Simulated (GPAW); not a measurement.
Entries from a set of simulations; values are calculated unless marked as measured.

### Work function of Mo2NOS MXene monolayer at several levels

The cell holds 5 atoms: 1 S, 2 Mo, 1 N and 1 O. Cell: a = 2.939 Å, b = 2.939 Å, c = 19.618 Å, α = 90.0°, β = 90.0°, γ = 120.0°. Vacuum lies along c.

```
method                              : GPAW, PAW setups; slab in vacuum (and 2 further levels or steps)
program                             : GPAW 26.7.0
settings of one run                 : mode pw, cutoff 500 eV, PBE, k mesh (12, 12), fermi-dirac smearing, smearing width 0.05 eV, nbands 160, dipole on, probe 4.8 Å, vac 7 Å
cost                                : 9 runs, 36 min in all on 1 thread of Intel Xeon Platinum 8488C (Sapphire Rapids), shared host (the runs of this entry)
notes                               : This run has no spin polarisation, although Mo can carry a moment. The relaxation of atoms and cell ran in a fully periodic cell without the dipole layer, so the atoms of this polar layer felt a small spurious field. The cell holds an odd number of electrons, so without spin polarisation it must come out metallic and without a moment, whatever its true state. The layer’s cell and atoms come from the relaxation; spin-orbit coupling and temperature are left out.
work function, upper and lower face : 6.408 and 5.076 eV
dipole along the normal             : -0.0552 e Å
```

With plane waves and PBE the work function is 6.41 eV on the upper face and 5.08 eV on the lower. The two faces differ by 1.3 eV, the step that the slab's dipole makes (e p/(ε0 A) gives 1.3 eV), so the dipole layer is needed.

[Logs are printed without paths, hosts, clocks, repeated set-up lines and the standing remarks that a program may print on its own settings, such as how far it seeks lower states.]

[Hosts, paths, dates, database ids (printed as entryN), source tags and the programs' standing remarks are cut or masked in the printed files.]
